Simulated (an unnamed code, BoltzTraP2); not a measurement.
# Strain and the band edges of Ca2SeO (invented, started as CuAu-ordered zincblende)

Wanted: volume and shear deformation potentials of Ca2SeO (invented, started as CuAu-ordered zincblende), with elastic constants from the same runs. The cell was relaxed beforehand at this level; its volume lies 27.3 % under that of the starting entry.

Calculated with the unnamed code; DFT PBEsol, scalar-relativistic, plane waves, PAW.

## Step 1: Starting point

It takes space group P4/mmm (No. 123, tetragonal). Conventional cell: a = 4.570 Å, b = 4.570 Å, c = 3.941 Å, α = 90.00°, β = 90.00°, γ = 90.00°. O has 4 Ca at 2.28 Å nearest. Nearest to Se lie 8 Ca at 3.02 Å. Nearest to Ca lie 2 O at 2.28 Å and 4 Se at 3.02 Å. Farther neighbours and most contacts between anions are not listed.

As a file:

```cif
data_structure
_symmetry_space_group_name_H-M 'P 1'
_symmetry_Int_Tables_number 1
_cell_length_a 4.5696
_cell_length_b 4.5696
_cell_length_c 3.9413
_cell_angle_alpha 90.000
_cell_angle_beta 90.000
_cell_angle_gamma 90.000
_cell_volume 82.30
loop_
_atom_site_label
_atom_site_type_symbol
_atom_site_fract_x
_atom_site_fract_y
_atom_site_fract_z
_atom_site_occupancy
O1 O 0.00000 0.00000 0.00000 1
Se2 Se 0.50000 0.50000 0.50000 1
Ca3 Ca 0.00000 0.50000 0.99984 1
Ca4 Ca 0.50000 0.00000 0.00016 1
```

## Step 2: Tighter thresholds

The runs that follow take small differences, which need a base closer to rest than an ordinary relaxation gives.

input.yaml reads:

```yaml
crystal:
  lattice:
    - [4.5695830248, 0.0, 0.0]
    - [0.0, 4.5695830248, 0.0]
    - [0.0, 0.0, 3.9413088479]
  atoms:
    - { symbol: O, position: [0.0, 0.0, 0.0] }
    - { symbol: Se, position: [0.5, 0.5, 0.5] }
    - { symbol: Ca, position: [0.0, 0.5, -0.0001605236] }
    - { symbol: Ca, position: [0.5, 0.0, 1.0001605236] }
kpoints:
  mp_grid: { grid: [6, 6, 8] }
hamiltonian:
  xc: pbesol
scf:
  occupations: { method: fixed }
output:
  forces: true
  stress: true
  eigenvalues: true
relax:
  adjacent_minimum: "off"
  f_tol: 0.001
  max_steps: 60
  cell: { stress_tol: 0.01 }
```

On the command line:

```console
$ dft run input.yaml --threads 2 --pin off --max-ram 5120MiB --backend cpu --events-out ev --progress --plain --runs-dir out
```

Numbers of over 12 decimals in the logs are rounded to 6 here.

Output:

```text
Engine: dft, x86_64-unknown-linux-gnu
Pseudopotentials: kind: paw
Pseudopotential: O, paw, valence charge 6, recommended cutoff 420 eV (normal), O.paw
Pseudopotential: Se, paw, valence charge 16, recommended cutoff 420 eV (normal), Se.paw
Pseudopotential: Ca, paw, valence charge 10, recommended cutoff 420 eV (normal), Ca.paw
Functional definition: PBEsol
  exchange = pbesol_x
[...]
F+E_penalty+E_count = -9579.12237700 eV   max|allowed force component| = 2.375e-4 eV/Å   (the final SCF, on the basis selected at the relaxed cell)
  cell:  # Å, volume = 82.3271 Å³
    - [4.569884, 0, 0]
    - [0, 4.569884, 0]
    - [0, 0, 3.942144]
  atoms:
    - { symbol: O, position: [0, 0, 0] }
    - { symbol: Se, position: [0.500000, 0.500000, 0.5] }
    - { symbol: Ca, position: [0, 0.500000, -0.000136413] }
    - { symbol: Ca, position: [0.500000, 0, 1.000136] }
[key lines of the parts left out:]
SCF converged after 7 iterations
Free energy (F): -9579.122377 eV
Fermi energy:    6.919820 eV
P = ⅓ Tr σ = -0.0048 GPa (-0.048 kbar)
```

Elapsed: 17 s, on 2 threads of Intel Xeon Platinum 8488C (Sapphire Rapids), shared host; peak memory 0.5 GiB; 34 s of CPU time.

Little changed from the start: no atom moved by 0.005 Å and no cell edge by 0.1 %.

Numbers from this step:

* free energy: -9579.1224 eV
* pressure: -0.004777 GPa
* energy per atom: -2394.7806 eV
* volume per atom: 20.58 Å³
* VBM k: 0, 0, 0
* CBM k: 0, 0, 0
* gap on the ground-state mesh: 1.827 eV
* direct gap on the ground-state mesh: 1.827 eV

## Step 3: Curvature at the band edges

Central differences along 13 directions give the curvature at each extremum. Two step lengths are used, which the caption names.

input.yaml reads:

```yaml
crystal:
  lattice:
    - [4.5698836975, 0.0, 0.0]
    - [0.0, 4.5698836975, 0.0]
    - [0.0, 0.0, 3.9421435985]
  atoms:
    - { symbol: O, position: [0.0, 0.0, 0.0] }
    - { symbol: Se, position: [0.5, 0.5, 0.5] }
    - { symbol: Ca, position: [0.0, 0.5, -0.0001364134] }
    - { symbol: Ca, position: [0.5, 0.0, 1.0001364134] }
kpoints:
  mp_grid: { grid: [6, 6, 8] }
hamiltonian:
  xc: pbesol
scf:
  occupations: { method: gaussian, width: 0.01 }
  n_extra_bands: 10
output:
  eigenvalues: true
  eigenstates:
    kpoints:
      - [0.0, 0.0, 0.0]
      - [0.005818557, 0.0, 0.0]
      - [0.0, 0.005818557, 0.0]
      - [0.0, 0.0, 0.005019293]
      - [0.004114341, 0.004114341, 0.0]
      - [0.004114341, -0.004114341, 0.0]
      - [0.004114341, 0.0, 0.003549176]
      - [0.004114341, 0.0, -0.003549176]
      [... 151 more points cut here ...]
checkpoint:
  read: start.run
  write: ck
  compress: false
  write_wavefunctions: false
  write_every: 100000
```

Output:

```text
Warning: checkpoint.read: basis.xc_grid differs: saved 2, current 1 (points along each axis for each point of the dense box; where the key is left out runs that use forces, runs that use the stress, dielectric runs by a finite field, finite-displacement phonons, runs of phonons.displacement_patterns under a GGA or a meta-GGA, phonons by method: dfpt, dielectric runs by the response, runs on support functions, runs on [...]
[...]
--- Band table (eV; the first three rows and the last of 50) ---
  k-point 0: bands = [... 17 lower, 6.0565, 6.7130, 6.7130, 6.9199, 8.7473, 10.0048, 10.1272, 10.4142, ... 6 higher]
  k-point 1: bands = [... 17 lower, 5.4458, 6.6311, 6.6323, 6.6323, 9.3348, 10.0532, 10.6582, 10.8098, ... 6 higher]
  k-point 2: bands = [... 17 lower, 5.3621, 6.2861, 6.4786, 6.4786, 10.1761, 10.3383, 11.3677, 12.1858, ... 6 higher]
  k-point 49: bands = [... 17 lower, 4.7569, 5.2803, 5.3658, 5.3658, 10.4410, 10.4410, 11.9605, 12.5211, ... 6 higher]
[key lines of the parts left out:]
SCF converged after 3 iterations
Free energy (F): -9579.122450 eV
Fermi energy:    7.833579 eV
```

It took 13 s on 2 threads; peak memory 0.51 GiB; 26 s of CPU time.

Numbers from this step:

```
free energy                     : -9579.1225 eV
gap                             : 1.827 eV
least direct gap at the extrema : 1.827 eV
```

Principal masses from central differences at 0.008 and 0.03 1/Å; none where several bands meet, where no mass tensor could be fitted or where the gap at the point is too small for a parabola. Band extrema:

```
      band  point  k1    k2    k3  valleys in the zone  degeneracy  E - E_VBM (eV)  direct gap there (eV)  m1 (m_e)  m2 (m_e)  m3 (m_e)  DOS mass of one valley (m_e)  conductivity mass (m_e)  non-parabolicity (1/eV)
conduction      Γ   0     0     0                    1           1           1.827                  1.827     0.179     0.734     0.734                         0.458                    0.361                        -
   valence      Γ   0     0     0                    1           1               0                  1.827     0.261      1.04      1.04                         0.654                     0.52                        -
   valence      R   0  -0.5  -0.5                    2           1         -0.2073                  4.514     0.699      1.15      1.57                          1.08                     1.02                        -
```

The refined gap is 1.827 eV, within a few meV of the value on the ground-state mesh.

## Step 4: Strained cell: uniform, +0.5 %

Uniform scaling of the cell gives the volume potentials and the stiffness against it.

The cell differs from the one that the last finished run ended in (a 4.570 → 4.593 Å, b 4.570 → 4.593 Å, c 3.942 → 3.962 Å).

input.yaml reads:

```yaml
crystal:
  lattice:
    - [4.592733116, 0.0, 0.0]
    - [0.0, 4.592733116, 0.0]
    - [0.0, 0.0, 3.9618543165]
  atoms:
    - { symbol: O, position: [0.0, 0.0, 0.0] }
    - { symbol: Se, position: [0.5, 0.5, 0.5] }
    - { symbol: Ca, position: [0.0, 0.5, -0.0001364134] }
    - { symbol: Ca, position: [0.5, 0.0, 1.0001364134] }
kpoints:
  mp_grid: { grid: [6, 6, 6] }
hamiltonian:
  xc: pbesol
scf:
  occupations: { method: gaussian, width: 0.01 }
  n_extra_bands: 7
output:
  forces: true
  stress: true
  eigenvalues: true
  eigenstates: { kpoints: [[0.0, 0.0, 0.0], [0.0, 0.0, 0.0]] }
  write_potential: true
  volumetric_format: npy
relax:
  adjacent_minimum: "off"
  f_tol: 0.002
  max_steps: 30
```

Output:

```text
[...]
k-point 39: bands = [... 17 lower, 4.6317, 5.1737, 5.2179, 5.2179, 10.2616, 10.2616, 11.7680, 12.2902, ... 3 higher]
--- Relaxed structure (2 steps of the walk, 2 accepted, 0 SCFs on fresh bases) ---
  F+E_penalty+E_count = -9579.11777139 eV   max|allowed force component| = 2.147e-4 eV/Å
  atoms:
    - { symbol: O, position: [0.0, 0.0, 0.0] }
    - { symbol: Se, position: [0.5, 0.5, 0.5] }
    - { symbol: Ca, position: [0.0, 0.5, -0.000136413] }
    - { symbol: Ca, position: [0.5, 0.0, 1.000136] }
[key lines of the parts left out:]
SCF converged after 4 iterations
Free energy (F): -9579.117771 eV
Fermi energy:    7.689391 eV
P = ⅓ Tr σ = -0.9829 GPa (-9.829 kbar)
```

Wall time 6.8 s (2 threads); peak memory 0.44 GiB.

No atom moved by 0.005 Å in the relaxation.

From the run's Fermi level; bands 1 to 21 are filled. Levels at the listed points:

```
k1  k2  k3  band 19 (eV)  band 20 (eV)  band 21 (eV)  band 22 (eV)  band 23 (eV)  band 24 (eV)
 0   0   0        -1.142        -1.142       -0.9214        0.9214         2.159         2.192
 0   0   0        -1.142        -1.142       -0.9214        0.9214         2.159         2.192
```

The pressure is -0.98 GPa.

## Step 5: Strained cell: uniform, -0.5 %

The same strain reversed: the difference of the two runs gives the linear term.

The cell differs from the one that the last finished run ended in (a 4.593 → 4.547 Å, b 4.593 → 4.547 Å, c 3.962 → 3.922 Å).

Changes to input.yaml since step 4:

```diff
@@ -2,5 +2,5 @@
   lattice:
-    - [4.592733116, 0.0, 0.0]
-    - [0.0, 4.592733116, 0.0]
-    - [0.0, 0.0, 3.9618543165]
+    - [4.5470342791, 0.0, 0.0]
+    - [0.0, 4.5470342791, 0.0]
+    - [0.0, 0.0, 3.9224328805]
   atoms:
```

Output:

```text
[...]
Crystal: 4 atoms, lattice volume = 81.098 Å³
Basis set: ecut = 420 eV, 1581 PW (Γ), exchange–correlation on 64×64×54 points (8 copies of the dense FFT grid, shifted against one another)
Bands: 28, of which v1, the nominal top of the filled ones, is band 21 counted from 1 (20 counted from 0)
Symmetry: 8 space group operations
[...]
k-point 39: bands = [... 17 lower, 4.8835, 5.3884, 5.5186, 5.5186, 10.6231, 10.6231, 12.1562, 12.7564, ... 3 higher]
--- Relaxed structure (2 steps of the walk, 2 accepted, 0 SCFs on fresh bases) ---
  F+E_penalty+E_count = -9579.11766692 eV   max|allowed force component| = 2.572e-4 eV/Å
  atoms:
    - { symbol: O, position: [0.0, 0.0, 0.0] }
    - { symbol: Se, position: [0.5, 0.5, 0.5] }
    - { symbol: Ca, position: [0.0, 0.5, -0.0001364134] }
    - { symbol: Ca, position: [0.5, 0.0, 1.0001364134] }
[key lines of the parts left out:]
SCF converged after 4 iterations
Free energy (F): -9579.117667 eV
Fermi energy:    7.980166 eV
P = ⅓ Tr σ = 1.0504 GPa (10.504 kbar)
```

Elapsed: 6.2 s, on 2 threads; peak memory 0.49 GiB.

No atom moved by 0.005 Å in the relaxation.

From the run's Fermi level; bands 1 to 21 are filled. Levels at the listed points:

```
k1  k2  k3  band 19 (eV)  band 20 (eV)  band 21 (eV)  band 22 (eV)  band 23 (eV)  band 24 (eV)
 0   0   0        -1.099        -1.099       -0.9054        0.9054         2.183         2.399
 0   0   0        -1.099        -1.099       -0.9054        0.9054         2.183         2.399
```

The pressure is 1.05 GPa.

## Step 6: Strained cell: along x, +0.5 %

A stretch along x gives the potentials and stresses for that axis.

The cell differs from the one that the last finished run ended in (a 4.547 → 4.593 Å, b 4.547 → 4.570 Å, c 3.922 → 3.942 Å).

Changes to input.yaml since step 5:

```diff
@@ -2,5 +2,5 @@
   lattice:
-    - [4.5470342791, 0.0, 0.0]
-    - [0.0, 4.5470342791, 0.0]
-    - [0.0, 0.0, 3.9224328805]
+    - [4.592733116, 0.0, 0.0]
+    - [0.0, 4.5698836975, 0.0]
+    - [0.0, 0.0, 3.9421435985]
   atoms:
```

Output:

```text
[...]
Crystal: 4 atoms, lattice volume = 82.739 Å³
Basis set: ecut = 420 eV, 1613 PW (Γ), exchange–correlation on 64×64×54 points (8 copies of the dense FFT grid, shifted against one another)
Bands: 28, of which v1, the nominal top of the filled ones, is band 21 counted from 1 (20 counted from 0)
Symmetry: 4 space group operations
[...]
--- Relaxed structure (2 steps of the walk, 2 accepted, 0 SCFs on fresh bases) ---
  F+E_penalty+E_count = -9579.12060882 eV   max|allowed force component| = 2.792e-4 eV/Å
  atoms:
    - { symbol: O, position: [0.0, 0.0, 0.0] }
    - { symbol: Se, position: [0.5, 0.500000, 0.5] }
    - { symbol: Ca, position: [0.0, 0.500000, -0.0001364134] }
    - { symbol: Ca, position: [0.5, 0.0, 1.0001364134] }
[key lines of the parts left out:]
SCF converged after 4 iterations
Free energy (F): -9579.120609 eV
Fermi energy:    7.793755 eV
P = ⅓ Tr σ = -0.3877 GPa (-3.877 kbar)
```

The job ended after 9.5 s (2 threads; peak memory 0.53 GiB).

No atom moved by 0.005 Å in the relaxation.

From the run's Fermi level; bands 1 to 21 are filled. Levels at the listed points:

```
k1  k2  k3  band 19 (eV)  band 20 (eV)  band 21 (eV)  band 22 (eV)  band 23 (eV)  band 24 (eV)
 0   0   0        -1.142        -1.127       -0.9153        0.9153         2.159         2.254
 0   0   0        -1.142        -1.127       -0.9153        0.9153         2.159         2.254
```

## Step 7: Strained cell: along x, -0.5 %

The same strain reversed: the difference of the two runs gives the linear term.

The cell differs from the one that the last finished run ended in (a 4.593 → 4.547 Å).

Changes to input.yaml since step 6:

```diff
@@ -2,3 +2,3 @@
   lattice:
-    - [4.592733116, 0.0, 0.0]
+    - [4.5470342791, 0.0, 0.0]
     - [0.0, 4.5698836975, 0.0]
```

Output:

```text
[...]
Crystal: 4 atoms, lattice volume = 81.915 Å³
Basis set: ecut = 420 eV, 1585 PW (Γ), exchange–correlation on 64×64×54 points (8 copies of the dense FFT grid, shifted against one another)
Bands: 28, of which v1, the nominal top of the filled ones, is band 21 counted from 1 (20 counted from 0)
Symmetry: 4 space group operations
[...]
--- Relaxed structure (2 steps of the walk, 2 accepted, 0 SCFs on fresh bases) ---
  F+E_penalty+E_count = -9579.12064595 eV   max|allowed force component| = 2.709e-4 eV/Å
  atoms:
    - { symbol: O, position: [0.0, 0.0, 0.0] }
    - { symbol: Se, position: [0.500000, 0.500000, 0.5] }
    - { symbol: Ca, position: [0.0, 0.500000, -0.0001364134] }
    - { symbol: Ca, position: [0.500000, 0.0, 1.0001364134] }
[key lines of the parts left out:]
SCF converged after 4 iterations
Free energy (F): -9579.120646 eV
Fermi energy:    7.873714 eV
P = ⅓ Tr σ = 0.4018 GPa (4.018 kbar)
```

Elapsed: 9.5 s, on 2 threads; peak memory 0.53 GiB.

Hardly anything moved in the relaxation; the energy changed by under 0.2 meV an atom.

From the run's Fermi level; bands 1 to 21 are filled. Levels at the listed points:

```
k1  k2  k3  band 19 (eV)  band 20 (eV)  band 21 (eV)  band 22 (eV)  band 23 (eV)  band 24 (eV)
 0   0   0        -1.114        -1.098        -0.912         0.912         2.183         2.332
 0   0   0        -1.114        -1.098        -0.912         0.912         2.183         2.332
```

## Step 8: Strained cell: along z, +0.5 %

A stretch along z gives the potentials and stresses for that axis.

The cell differs from the one that the last finished run ended in (a 4.547 → 4.570 Å, c 3.942 → 3.962 Å).

Changes to input.yaml since step 7:

```diff
@@ -2,5 +2,5 @@
   lattice:
-    - [4.5470342791, 0.0, 0.0]
+    - [4.5698836975, 0.0, 0.0]
     - [0.0, 4.5698836975, 0.0]
-    - [0.0, 0.0, 3.9421435985]
+    - [0.0, 0.0, 3.9618543165]
   atoms:
```

Output:

```text
[...]
Crystal: 4 atoms, lattice volume = 82.739 Å³
Basis set: ecut = 420 eV, 1645 PW (Γ), exchange–correlation on 64×64×54 points (8 copies of the dense FFT grid, shifted against one another)
Bands: 28, of which v1, the nominal top of the filled ones, is band 21 counted from 1 (20 counted from 0)
Symmetry: 8 space group operations
[...]
k-point 39: bands = [... 17 lower, 4.6923, 5.2317, 5.3178, 5.3178, 10.3831, 10.3831, 11.9056, 12.4389, ... 3 higher]
--- Relaxed structure (2 steps of the walk, 2 accepted, 0 SCFs on fresh bases) ---
  F+E_penalty+E_count = -9579.12102846 eV   max|allowed force component| = 2.040e-4 eV/Å
  atoms:
    - { symbol: O, position: [0.0, 0.0, 0.0] }
    - { symbol: Se, position: [0.5, 0.5, 0.5] }
    - { symbol: Ca, position: [0.0, 0.5, -0.000136413] }
    - { symbol: Ca, position: [0.5, 0.0, 1.000136] }
[key lines of the parts left out:]
SCF converged after 4 iterations
Free energy (F): -9579.121028 eV
Fermi energy:    7.768010 eV
P = ⅓ Tr σ = -0.2249 GPa (-2.249 kbar)
```

Elapsed: 6.8 s, on 2 threads; peak memory 0.48 GiB.

From the run's Fermi level; bands 1 to 21 are filled. Levels at the listed points:

```
k1  k2  k3  band 19 (eV)  band 20 (eV)  band 21 (eV)  band 22 (eV)  band 23 (eV)  band 24 (eV)
 0   0   0        -1.113        -1.113       -0.9183        0.9183         2.184          2.27
 0   0   0        -1.113        -1.113       -0.9183        0.9183         2.184          2.27
```

(Part 1 of 2 ends here.)

[Launcher and loader lines and one remark on files are left out of these logs.]

[Logs are printed without paths, hosts, clocks, repeated set-up lines and the standing remarks that a program may print on its own settings, such as how far it seeks lower states.]

[Hosts, paths, dates, database ids (printed as entryN), source tags and the programs' standing remarks are cut or masked in the printed files.]
